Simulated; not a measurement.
# Angle-resolved view of BN on SnS2

Aim: the bands of BN on SnS2, sorted by sheet, and how their edges line up. Spin–orbit coupling is left out of the bands unless a step names it.

Program: an electronic-structure code. Level of theory: DFT, PBEsol, plane-wave PAW, default files, scalar-relativistic. Results are calculated unless marked as measured.

**1. The starting structure**

The cell holds 30 atoms: 9 N, 9 B, 8 S and 4 Sn. Cell: a = 7.428 Å, b = 7.428 Å, c = 20.272 Å, α = 90.0°, β = 90.0°, γ = 120.0°. It derives from BN and SnS2. How the cell was made: stack; lower: SnS2; upper: BN; cells lower: 4; cells upper: 9; strain percent: 1.02. Regions: upper, 18 atoms (9 N and 9 B); lower, 12 atoms (8 S and 4 Sn). Vacuum lies along c.

**2. Unfolding onto the small cell**

The supercell folds the bands of 9 small cells together. Projecting each state on the small cell's wave vectors undoes that and gives the initial-state part of what angle-resolved photoemission maps, without matrix elements.

Contents of input.yaml:

```yaml
crystal:
  lattice:
    - [7.428406258, 0.0, 0.0]
    - [-3.714203129, 6.4331885291, 0.0]
    - [0.0, 0.0, 20.272064295]
  atoms:
    - { symbol: "N", position: [0.055666963, 0.2778257114, 0.6511759497] }
    - { symbol: "N", position: [0.0555410671, 0.6110665822, 0.6503747351] }
    - { symbol: "N", position: [0.0555410699, 0.9444589301, 0.6503750899] }
    - { symbol: "N", position: [0.3889124397, 0.2778093229, 0.6539017054] }
    - { symbol: "N", position: [0.3889123943, 0.6110876057, 0.6539020429] }
    - { symbol: "N", position: [0.3889334178, 0.9444589329, 0.6503747351] }
    - { symbol: "N", position: [0.7221743029, 0.2778256971, 0.6511752518] }
    - { symbol: "N", position: [0.7221906771, 0.6110875603, 0.6539017054] }
    - { symbol: "N", position: [0.7221742886, 0.944333037, 0.6511759497] }
    - { symbol: B, position: [0.1668082174, 0.1667390841, 0.6516554718] }
    - { symbol: B, position: [0.1668082181, 0.5000538818, 0.6516553937] }
    - { symbol: B, position: [0.1666717627, 0.8333282373, 0.6501832098] }
    - { symbol: B, position: [0.4999461117, 0.1667390958, 0.6516550573] }
    - { symbol: B, position: [0.5000050682, 0.4999949318, 0.6542432208] }
    - { symbol: B, position: [0.4999461182, 0.8331917819, 0.6516553937] }
    - { symbol: B, position: [0.8333384198, 0.1666615802, 0.6504553266] }
    - { symbol: B, position: [0.8332609042, 0.5000538883, 0.6516550573] }
    - { symbol: B, position: [0.8332609159, 0.8331917826, 0.6516554718] }
    - { symbol: S, position: [0.3328352224, 0.1656686424, 0.4930229414] }
    - { symbol: S, position: [0.3328353177, 0.6671646823, 0.4930228909] }
    - { symbol: S, position: [0.8333339958, 0.1666660042, 0.4931077105] }
    - { symbol: S, position: [0.8343313576, 0.6671647776, 0.4930229414] }
    - { symbol: Sn, position: [0.1665920773, 0.3332950589, 0.4219744468] }
    - { symbol: Sn, position: [0.1666672829, 0.8333327171, 0.4214823371] }
    - { symbol: Sn, position: [0.6667049031, 0.3332950969, 0.4219744881] }
    - { symbol: Sn, position: [0.6667049411, 0.8334079227, 0.4219744468] }
    - { symbol: S, position: [-0.000265299, 0.000265299, 0.3505073082] }
    - { symbol: S, position: [-0.0002654279, 0.4994674632, 0.3505073189] }
    - { symbol: S, position: [0.5005325368, 0.0002654279, 0.3505073189] }
    - { symbol: S, position: [0.5000007067, 0.4999992933, 0.3507972831] }
kpoints:
  mp_grid: { grid: [6, 6, 1] }
scf:
  occupations: { method: fermi_dirac, width: 0.02 }
  n_extra_bands: 24
hamiltonian:
  xc: pbesol
  pseudopotentials: { kind: paw }
output:
  forces: true
  write_potential: true
  volumetric_format: []
  efg: { contact_densities: true }
  dos:
    projected:
      site_lists:
        upper: [0, 1, 2, 3, 4, 5, 6, 7, 8, 9, 10, 11, 12, 13, 14, 15, 16, 17]
        lower: [18, 19, 20, 21, 22, 23, 24, 25, 26, 27, 28, 29]
    de: 0.05
    e_range: [-30, 12]
    method: { smearing: { sigma: 0.12, scheme: gaussian } }
  eigenstates:
    kpoints:
      - [0.0, 0.0, 0.0]
      - [-0.0625, -0.0625, 0.0]
      - [-0.125, -0.125, 0.0]
      - [-0.1875, -0.1875, 0.0]
      - [-0.25, -0.25, 0.0]
      - [-0.3125, -0.3125, 0.0]
      # [... 29 more points ...]
      - [0.125, -0.25, 0.0]
      - [0.0625, -0.125, 0.0]
    e_range: [-6.0, 4.0]
    unfold:
      supercell_matrix: [[3, 0, 0], [0, 3, 0], [0, 0, 1]]
      layers: { axis: 3, edges: [0.015397, 0.572379, 0.989544] }
efield:
  axis: 3
  dipole_correction: true
```

Started as:

```bash
$ dft run input.yaml --threads 8 --pin off --max-ram 20480MiB --backend cpu --events-out ev --progress --plain --runs-dir out
```

Numbers of over 12 decimals in the logs are rounded to 6 here.

What it wrote:

```text
Warning: the atoms were moved onto the symmetric positions of the space group found under crystal.symmetry.tolerance 1.0e-5 (fractional; no operation is sought that the atoms, as they stand in a round, miss by more than twice it, and no atom is moved by as much as it), and the run uses the moved positions. Before a round's move an operation carried an atom to 6.18e-5 Å from where it should land, the largest such dist [...]
scf.n_extra_bands = 24 over 88 filled bands (N_el = 176.0): the run solves 112 bands
Sn: output.efg is read without spin–orbit coupling, which moves field gradients at and beside such atoms by some per cent and up to a factor of two; PAW files take it under magnetization.noncollinear and magnetization.spin_orbit
Engine: dft, aarch64-unknown-linux-gnu
Pseudopotentials: kind: paw
Pseudopotential: N, paw, valence charge 5, recommended cutoff 420 eV (normal), N.paw
Pseudopotential: B, paw, valence charge 3, recommended cutoff 420 eV (normal), B.paw
Pseudopotential: S, paw, valence charge 6, recommended cutoff 420 eV (normal), S.paw
Pseudopotential: Sn, paw, valence charge 14, recommended cutoff 420 eV (normal), Sn.paw
Functional definition: PBEsol
  exchange = pbesol_x
  correlation = pbesol_c
Crystal: 30 atoms, lattice volume = 968.768 Å³
Basis set: ecut = 420 eV, 18895 PW (Γ), exchange–correlation on 100×100×288 points (8 copies of the dense FFT grid, shifted against one another)
Bands: 112, of which v1, the nominal top of the filled ones, is band 88 counted from 1 (87 counted from 0)
Symmetry: 6 space group operations
Space group: P3m1 (ITA 156), of the structure as read, at distance tolerance 9.9e-5 Å
k-points: 7 of 36 (time reversal used)
Non-local potential: N, projectors of the file, l = 0: 2, l = 1: 2, l = 2: 1
Non-local potential: B, projectors of the file, l = 0: 2, l = 1: 2, l = 2: 1
Non-local potential: S, projectors of the file, l = 0: 2, l = 1: 2, l = 2: 2
Non-local potential: Sn, projectors of the file, l = 0: 2, l = 1: 2, l = 2: 2, l = 3: 2
PAW form: soft (Blöchl's): semilocal exchange-correlation on the pseudo side does not see the compensation charge
PAW frozen core: N, regenerated for the run's functional, and the local potential with it (the file was generated under x = pbe(κ = 0.804, μ = 0.219515), c = pbe(β = 0.066725))
PAW frozen core: B, regenerated for the run's functional, and the local potential with it (the file was generated under x = pbe(κ = 0.804, μ = 0.219515), c = pbe(β = 0.066725))
PAW frozen core: S, regenerated for the run's functional, and the local potential with it (the file was generated under x = pbe(κ = 0.804, μ = 0.219515), c = pbe(β = 0.066725))
PAW frozen core: Sn, regenerated for the run's functional, and the local potential with it (the file was generated under x = pbe(κ = 0.804, μ = 0.219515), c = pbe(β = 0.066725))
PAW one-centre angular grid: N, 110 points (default); XC on 64 Gauss nodes
PAW one-centre angular grid: B, 110 points (default); XC on 64 Gauss nodes
PAW one-centre angular grid: S, 110 points (default); XC on 64 Gauss nodes
PAW one-centre angular grid: Sn, 590 points (default); XC on 64 Gauss nodes
Initial density: superposition of atomic densities (neutral atoms: chi_scale 0, normalization atom), corrected by the library's trained network
Initial wavefunctions: pseudopotential atomic-orbital guess
Functional: x = pbesol(κ = 0.804, μ = 0.123457), c = pbesol(β = 0.046)
SCF iter   1: F=—  HF=-35687.007445 eV  |F-HF|=—  |Δ(HF+E_count)|=         —  Δρ=4.65e-3  dr2=3.57e-1  ethr=1.77e-3  p=0.214 e·Å  D=4.00e-2 V/Å  ΔV_dip=-0.81 eV  dr2_dipole=1.73e-4  V_vac-E_F(+/−)=4.92/5.71 eV  ⟨swp⟩=8.9  Hψ=4189  notcnv=0  defer=58
efield: sawtooth ramp at fractional position 0.9524 (placed from the atoms, in the widest stretch of the axis that holds none; the zero of the levels goes with the place), width 0.1000; the density the first Hamiltonian is built on has a dipole p = 0.214 e·Å; the dipole correction subtracts the counter field D = 4.00e-2 V/Å, which shifts the + side's vacuum level by -0.81 eV against the − side's; the planar-averaged density in the ramp window peaks in size at 2.2e-4 e/Å³
preconditioner: auto → Resta (q_TF=auto, 2.053 Å⁻¹)  ε∞=2.2  [insulator: Δε(μ)=1.181 eV  Ē_g=14.585 eV  σ=0.020 eV  W_gap=1.00  n_scr=150 (ndim 8)  ℏωp=15.8 eV  f_vac=0.533  D(μ)=0.00/eV (n_scr^D=0)  ε∞_Penn≈2.2  vacuum switching on, ρ_ref=1.5e-2 e/Å³]
SCF iter   2: F=—  HF=-35686.919760 eV  |F-HF|=—  |Δ(HF+E_count)|=   8.77e-2  Δρ=1.60e-3  dr2=9.26e-2  ethr=2.03e-4  p=0.177 e·Å  D=3.31e-2 V/Å  ΔV_dip=-0.67 eV  dr2_dipole=3.13e-2  V_vac-E_F(+/−)=5.24/5.90 eV  ⟨swp⟩=3.0  Hψ=1261  notcnv=0  defer=140
SCF iter   3: F=—  HF=-35686.912185 eV  |F-HF|=—  |Δ(HF+E_count)|=   7.58e-3  Δρ=1.28e-3  dr2=7.69e-2  ethr=5.26e-5  p=0.048 e·Å  D=9.01e-3 V/Å  ΔV_dip=-0.18 eV  dr2_dipole=1.22e-2  V_vac-E_F(+/−)=5.43/5.61 eV  ⟨swp⟩=3.0  Hψ=909  notcnv=0  defer=140
SCF iter   4: F=—  HF=-35686.901365 eV  |F-HF|=—  |Δ(HF+E_count)|=   1.08e-2  Δρ=4.78e-4  dr2=2.68e-3  ethr=4.37e-5  p=0.074 e·Å  D=1.38e-2 V/Å  ΔV_dip=-0.28 eV  dr2_dipole=7.09e-5  V_vac-E_F(+/−)=5.45/5.73 eV  ⟨swp⟩=2.6  Hψ=1041  notcnv=0  defer=131
SCF iter   5: F=—  HF=-35686.901236 eV  |F-HF|=—  |Δ(HF+E_count)|=   1.29e-4  Δρ=1.37e-4  dr2=1.47e-4  ethr=1.52e-6  p=0.060 e·Å  D=1.12e-2 V/Å  ΔV_dip=-0.23 eV  dr2_dipole=6.64e-8  V_vac-E_F(+/−)=5.49/5.72 eV  ⟨swp⟩=2.1  Hψ=1058  notcnv=0  defer=131
SCF iter   6: F=—  HF=-35686.901264 eV  |F-HF|=—  |Δ(HF+E_count)|=   2.79e-5  Δρ=3.49e-5  dr2=1.63e-5  ethr=8.34e-8  p=0.059 e·Å  D=1.11e-2 V/Å  ΔV_dip=-0.22 eV  dr2_dipole=1.02e-6  V_vac-E_F(+/−)=5.49/5.72 eV  ⟨swp⟩=2.0  Hψ=1090  notcnv=0  defer=131
SCF iter   7: F=—  HF=-35686.901359 eV  |F-HF|=—  |Δ(HF+E_count)|=   9.50e-5  Δρ=1.67e-5  dr2=4.72e-6  ethr=9.28e-9  p=0.060 e·Å  D=1.13e-2 V/Å  ΔV_dip=-0.23 eV  dr2_dipole=1.01e-7  V_vac-E_F(+/−)=5.49/5.72 eV  ⟨swp⟩=2.0  Hψ=1091  notcnv=0  defer=131
SCF iter   8: F=—  HF=-35686.901361 eV  |F-HF|=—  |Δ(HF+E_count)|=   1.46e-6  Δρ=5.56e-6  dr2=2.75e-7  ethr=2.68e-9  p=0.061 e·Å  D=1.13e-2 V/Å  ΔV_dip=-0.23 eV  dr2_dipole=2.41e-9  V_vac-E_F(+/−)=5.49/5.72 eV  ⟨swp⟩=2.0  Hψ=1052  notcnv=0  defer=131
SCF iter   9: F=-35686.901361 eV  HF=-35686.901361 eV  |F-HF|=3.73e-8  |Δ(HF+E_count)|=   6.94e-7  Δρ=1.49e-6  dr2=1.89e-8  ethr=5.68e-11  p=0.061 e·Å  D=1.14e-2 V/Å  ΔV_dip=-0.23 eV  dr2_dipole=4.20e-13  V_vac-E_F(+/−)=5.49/5.72 eV  ⟨swp⟩=24.6  Hψ=7801  notcnv=0
SCF 1 converged in 9 iterations: F = -35686.901361 eV  dr2 = 1.89e-8
[...]
E_local      = -75958.127286  (includes V_loc(G=0)·N_el)
  E_nonlocal   = 641.398334
  E_hartree    = 37021.302276
  E_xc         = -3099.814390
  E_vxc        = -2102.096836  (∫ρ·V_xc dr)
  E_paw        = -22750.091592  (= ΣΔE_a)
  E_vpaw       = -1704.960320  (= ΣTr[D̂ρ^β])
  E_aug_tail   = 0.000872  (compensation charges beyond the density's cutoff)
  E_efield     = 0.000345  (sawtooth field / dipole correction)
  E_vefield    = -0.546838  (∫n·V_field dr)
  E_ewald      = 25197.958556
  E_core_change = 2.020241  (= ΣΔE_core)
  E_smearing   = -0.000000  (= −TS)
  E_closure    = -0.000000  (closes the sum)
  Σ components = -35686.901361   (vs F -35686.901361, Δ=0.00e0)
--- Forces (eV/Å), atoms counted from 1 ---
  atom   1  N      0.00041410     0.00023908     0.02464299
  atom   2  N     -0.00000000     0.00488557     0.02112829
  atom   3  N      0.00423103    -0.00244279     0.02112829
  atom   4  N     -0.00000000    -0.00023031     0.02525503
  atom   5  N     -0.00019945     0.00011515     0.02525503
  atom   6  N     -0.00423103    -0.00244279     0.02112829
  atom   7  N     -0.00041410     0.00023908     0.02464299
  atom   8  N      0.00019945     0.00011515     0.02525503
  atom   9  N     -0.00000000    -0.00047816     0.02464299
  atom  10  B     -0.00076191     0.00091554     0.02955371
  atom  11  B      0.00041193    -0.00111761     0.02955371
  atom  12  B      0.00000000     0.00000000     0.03286069
  atom  13  B      0.00076191     0.00091554     0.02955371
  atom  14  B      0.00000000     0.00000000     0.03930846
  atom  15  B      0.00117384     0.00020206     0.02955371
  atom  16  B      0.00000000     0.00000000     0.02255723
  atom  17  B     -0.00041193    -0.00111761     0.02955371
  atom  18  B     -0.00117384     0.00020206     0.02955371
  atom  19  S      0.00000000    -0.00140715    -0.01383840
  atom  20  S     -0.00121863     0.00070358    -0.01383840
  atom  21  S      0.00000000     0.00000000    -0.00938130
  atom  22  S      0.00121863     0.00070358    -0.01383840
  atom  23  Sn     0.00072413     0.00041807    -0.05569220
  atom  24  Sn    -0.00000000    -0.00000000    -0.05544273
  atom  25  Sn    -0.00072413     0.00041807    -0.05569220
  atom  26  Sn    -0.00000000    -0.00083615    -0.05569220
  atom  27  S     -0.00019825     0.00011446    -0.05255399
  atom  28  S     -0.00000000    -0.00022892    -0.05255399
  atom  29  S      0.00019825     0.00011446    -0.05255399
  atom  30  S     -0.00000000    -0.00000000    -0.05401774
  max |Σ_I F_I| component: 3.20e-5 eV/Å
--- PAW observables at the nuclei: V_zz in 10²¹ V/m², potentials from the cell's mean, atoms counted from 1 ---
  atom   1  N  V_zz =    +0.318982   η = 0.0006   by run symmetry: allowed
            electrostatic potential = -507.012918 V   contact ρ = 1401.159638 e/Å³
  atom   2  N  V_zz =    +0.380597   η = 0.0579   by run symmetry: allowed
            electrostatic potential = -506.997418 V   contact ρ = 1401.167836 e/Å³
  atom   3  N  V_zz =    +0.380597   η = 0.0579   by run symmetry: allowed
            electrostatic potential = -506.997418 V   contact ρ = 1401.167836 e/Å³
  atom   4  N  V_zz =    +0.243124   η = 0.0640   by run symmetry: allowed
            electrostatic potential = -507.034518 V   contact ρ = 1401.161314 e/Å³
  atom   5  N  V_zz =    +0.243124   η = 0.0640   by run symmetry: allowed
            electrostatic potential = -507.034518 V   contact ρ = 1401.161314 e/Å³
  atom   6  N  V_zz =    +0.380597   η = 0.0579   by run symmetry: allowed
            electrostatic potential = -506.997418 V   contact ρ = 1401.167836 e/Å³
  atom   7  N  V_zz =    +0.318982   η = 0.0006   by run symmetry: allowed
            electrostatic potential = -507.012918 V   contact ρ = 1401.159638 e/Å³
  atom   8  N  V_zz =    +0.243124   η = 0.0640   by run symmetry: allowed
            electrostatic potential = -507.034518 V   contact ρ = 1401.161314 e/Å³
  atom   9  N  V_zz =    +0.318982   η = 0.0006   by run symmetry: allowed
            electrostatic potential = -507.012918 V   contact ρ = 1401.159638 e/Å³
  atom  10  B  V_zz =    +2.833402   η = 0.0051   by run symmetry: allowed
            electrostatic potential = -317.517165 V   contact ρ = 482.231169 e/Å³
  atom  11  B  V_zz =    +2.833402   η = 0.0051   by run symmetry: allowed
            electrostatic potential = -317.517165 V   contact ρ = 482.231169 e/Å³
  atom  12  B  V_zz =    +2.836456   η = 0.0000   by run symmetry: allowed
            electrostatic potential = -317.508719 V   contact ρ = 482.232152 e/Å³
  atom  13  B  V_zz =    +2.833402   η = 0.0051   by run symmetry: allowed
            electrostatic potential = -317.517165 V   contact ρ = 482.231169 e/Å³
  atom  14  B  V_zz =    +2.818305   η = 0.0000   by run symmetry: allowed
            electrostatic potential = -317.538811 V   contact ρ = 482.228220 e/Å³
  atom  15  B  V_zz =    +2.833402   η = 0.0051   by run symmetry: allowed
            electrostatic potential = -317.517165 V   contact ρ = 482.231169 e/Å³
  atom  16  B  V_zz =    +2.848350   η = 0.0000   by run symmetry: allowed
            electrostatic potential = -317.499065 V   contact ρ = 482.231516 e/Å³
  atom  17  B  V_zz =    +2.833402   η = 0.0051   by run symmetry: allowed
            electrostatic potential = -317.517165 V   contact ρ = 482.231169 e/Å³
  atom  18  B  V_zz =    +2.833402   η = 0.0051   by run symmetry: allowed
            electrostatic potential = -317.517165 V   contact ρ = 482.231169 e/Å³
  atom  19  S  V_zz =    -6.530523   η = 0.0261   by run symmetry: allowed
            electrostatic potential = -1625.269764 V   contact ρ = 19704.646969 e/Å³
  atom  20  S  V_zz =    -6.530523   η = 0.0261   by run symmetry: allowed
            electrostatic potential = -1625.269764 V   contact ρ = 19704.646969 e/Å³
  atom  21  S  V_zz =    -6.489980   η = 0.0000   by run symmetry: allowed
            electrostatic potential = -1625.259224 V   contact ρ = 19704.664997 e/Å³
  atom  22  S  V_zz =    -6.530523   η = 0.0261   by run symmetry: allowed
            electrostatic potential = -1625.269764 V   contact ρ = 19704.646969 e/Å³
  atom  23  Sn V_zz =    +1.338384   η = 0.0295   by run symmetry: allowed
            electrostatic potential = -8160.706800 V   contact ρ = 1234524.750945 e/Å³
  atom  24  Sn V_zz =    +1.303209   η = 0.0000   by run symmetry: allowed
            electrostatic potential = -8160.725724 V   contact ρ = 1234524.944107 e/Å³
  atom  25  Sn V_zz =    +1.338384   η = 0.0295   by run symmetry: allowed
            electrostatic potential = -8160.706800 V   contact ρ = 1234524.750945 e/Å³
  atom  26  Sn V_zz =    +1.338384   η = 0.0295   by run symmetry: allowed
            electrostatic potential = -8160.706800 V   contact ρ = 1234524.750949 e/Å³
  atom  27  S  V_zz =    -6.552233   η = 0.0038   by run symmetry: allowed
            electrostatic potential = -1625.286895 V   contact ρ = 19704.504462 e/Å³
  atom  28  S  V_zz =    -6.552233   η = 0.0038   by run symmetry: allowed
            electrostatic potential = -1625.286895 V   contact ρ = 19704.504462 e/Å³
  atom  29  S  V_zz =    -6.552233   η = 0.0038   by run symmetry: allowed
            electrostatic potential = -1625.286895 V   contact ρ = 19704.504462 e/Å³
  atom  30  S  V_zz =    -6.533285   η = 0.0000   by run symmetry: allowed
            electrostatic potential = -1625.274803 V   contact ρ = 19704.511535 e/Å³
--- Band table (eV; the first three rows and the last of 7) ---
  k-point 0: bands = [... 84 lower, -1.5109, -1.5109, -0.5668, -0.5668, 0.2226, 0.2226, 0.2337, 0.9230, ... 20 higher]
  k-point 1: bands = [... 84 lower, -1.5673, -1.4221, -0.7219, -0.7168, 0.3511, 0.5218, 0.5313, 1.2325, ... 20 higher]
  k-point 2: bands = [... 84 lower, -1.4993, -1.3770, -1.1051, -1.0917, 0.6963, 1.1047, 1.1163, 1.4760, ... 20 higher]
  k-point 6: bands = [... 84 lower, -1.5323, -1.3381, -1.2601, -1.2582, 1.4226, 1.4655, 1.4749, 1.5014, ... 20 higher]
[key lines of the parts left out:]
SCF converged after 9 iterations
Free energy (F): -35686.901361 eV
Fermi energy:    -0.174632 eV
Dipole field:    D = 0.011354 V/Å  (p = 0.060786 e·Å, saw-weighted, corrected)
Work function:   Φ+ = 5.4876 eV   Φ− = 5.7178 eV
```

Wall time 2.2 min (8 threads of Arm Neoverse V1, shared host); peak memory 6.3 GiB; 17 min of CPU time.

The column dr2 measures how far the density is from self-consistency, as an energy; F and HF (Harris–Foulkes) agree once it is small.

Numbers from this step:

```
free energy                                                         : -35686.9014 eV
Fermi energy                                                        : -0.1746 eV
symmetry operations                                                 : 6
gap on the k-mesh                                                   : 0.7894 eV
zero of energy                                                      : valence-band maximum
share of occupied states in no projected shell                      : 0.0056 of the occupied states in the window
ionisation potential, upper face                                    : 5.880 eV
upper vacuum level less the lowest empty level (Kohn–Sham affinity) : 5.090 eV
ionisation potential, lower face                                    : 6.110 eV
```

A(k,E), total over k along the path and E. Zero: valence-band maximum.

Values in eV⁻¹, 12 rows by 16 columns, each cell a mean:
```
0.1 0.5 0.7 0.4 0.4 0.3 0.2 0.2 0.3 0.3 0.1 0.3 0.8 0.8 0.4 0.1
0.4 0.5 0.0 0.0 0.0 0.2 0.2 0.2 0.1 0.2 0.2 0.4 0.2 0.0 0.3 0.4
0.5 0.0 0.0 0.0 0.0 0.0 0.2 0.1 0.0 0.0 0.3 0.1 0.0 0.0 0.0 0.5
1.4 0.3 0.0 0.0 0.0 0.0 0.0 0.0 0.0 0.0 0.0 0.0 0.0 0.1 0.6 1.4
0.6 1.2 0.4 0.5 0.3 0.2 0.2 0.2 0.2 0.2 0.3 0.3 1.0 1.4 1.3 0.6
1.8 1.8 1.3 0.7 0.8 1.4 3.7 2.8 0.9 0.8 1.3 1.6 1.2 1.2 1.6 1.8
0.1 0.2 1.1 0.5 0.5 1.9 0.5 1.4 1.4 0.3 0.2 1.2 0.6 0.9 0.2 0.1
0.4 0.5 0.7 0.4 0.9 1.0 0.1 0.3 1.5 1.5 1.2 1.0 0.7 0.2 0.5 0.4
1.7 0.9 0.4 1.3 1.5 0.4 0.1 0.1 0.6 1.1 1.3 0.3 0.4 0.6 1.3 1.8
0.2 0.6 0.5 1.6 1.2 0.1 0.0 0.0 0.7 1.0 1.3 1.3 1.3 1.1 0.3 0.1
0.0 0.3 1.0 1.2 1.5 0.2 0.0 0.1 0.4 1.5 0.1 0.8 1.6 1.0 0.3 0.0
0.1 0.1 0.7 0.6 0.6 1.3 1.4 1.3 1.1 0.9 0.7 0.5 0.2 0.7 0.1 0.1
```
Columns: k along the path (Å⁻¹) from 0 to 4.00; rows upwards: E (eV) from -5.31 to 2.11.

(Continued in part 2 of 4.)

[Logs are printed without paths, hosts, clocks, repeated set-up lines and the standing remarks that a program may print on its own settings, such as how far it seeks lower states.]

[Hosts, paths, dates, database ids (printed as entryN), source tags and the programs' standing remarks are cut or masked in the printed files.]

[Maps of the electrostatic potential energy from the program leave out the sawtooth potential of an applied field or a dipole correction, so their vacuum need not be flat; work functions include it.]
